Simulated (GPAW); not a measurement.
## one Sb atom in a Pb chain: current against bias, fitted and tested on a withheld row

System: one Sb atom in a Pb chain, 10 Pb and 1 Sb in the cell. Cell as run: a = 9.000, b = 9.000, c = 31.700 Å, angles 90.0, 90.0, 90.0°, 11 atoms. From the study “Segments of Sb in a Pb chain: a series of junctions”.

Method: GPAW LCAO, PAW setups; Landauer transmission from Green's functions with principal layers (ASE), zero bias; GPAW LCAO, PAW setups; Landauer transmission from Green's functions with principal layers (ASE), zero bias (GPAW 26.7.0). Settings shared by all rows: foreign atoms 1, DZP basis, PBE, grid spacing 0.2 Å, smearing width 0.1 eV, energies (-2, 2, 0.05) eV, broadening 0.0001 eV, 13 k-points along the leads, period 8.7 Å, temperature 500 K. The geometry was built from estimated bond lengths and not relaxed, so the numbers describe this model structure. The run had no spin polarisation, so a magnetic state, which chains and small molecules with open shells often have, wasn't tested. Spin-orbit coupling is left out, which matters for the heavy atoms here. The currents use the zero-bias T(E) throughout, which holds only while the bias is small against the distance to the nearest feature. Within about eight thermal energies of the Fermi level ln T(E) bends sharply from one computed energy to the next, or the lead's channel count changes, so the thermal averages, above all the thermopower, rest on an interpolation that may be rough.

Current through one cell, from the zero-bias transmission. not self-consistent under bias; the bias window is split evenly.

Computed values, one withheld:

| bias (V) | current (μA) |
| --- | --- |
| 0.1 | 19.2 |
| 0.2 | 38.0 |
| 0.5 | ? |
| 1 | 193.4 |
| 1.5 | 274.3 |
| 2 | 346.3 |

**Question.** What current should the row at bias = 0.5 V hold? Fit a suitable law to the other rows.

**Law.** With a transmission fixed at zero bias and a window split evenly, the current is odd in the bias: the first term is the conductance and the next ones follow the change of the transmission across the window. In symbols, I = c1 V + c3 V³ + c5 V⁵, with current in μA.

**Fit.** Least squares on 5 rows gives c1 = 200.506, c3 = -8.7229 and c5 = 0.46785.

```csv
bias (V),computed,fit,computed − fit
0.1,19.2,20.04,-0.84
0.2,38.0,40.03,-2.03
1,193.4,192.25,1.15
1.5,274.3,274.87,-0.57
2,346.3,346.20,0.10
```

In this fit the linear term is a conductance of 2.59 G₀ (G₀ = 77.48 μS).

**Prediction.** At bias = 0.5 V the law predicts 99.18 μA. The computed value is 96.3 μA, 2.88 below the prediction (2.9 % of it). The row lies between fitted rows, so this is an interpolation. The miss is 2.5 times the rms residual of the fit, 1.14.

Measured cost: 42 s on 1 thread of Arm Neoverse V2, shared host (GPAW, transmission, PBE, LCAO, SbPb10, 11 atoms, k-mesh 1×1×3, basis dzp, transverse mesh 1×1).

[Logs are printed without paths, hosts, clocks, repeated set-up lines and the standing remarks that a program may print on its own settings, such as how far it seeks lower states.]

[Hosts, paths, dates, database ids (printed as entryN), source tags and the programs' standing remarks are cut or masked in the printed files.]
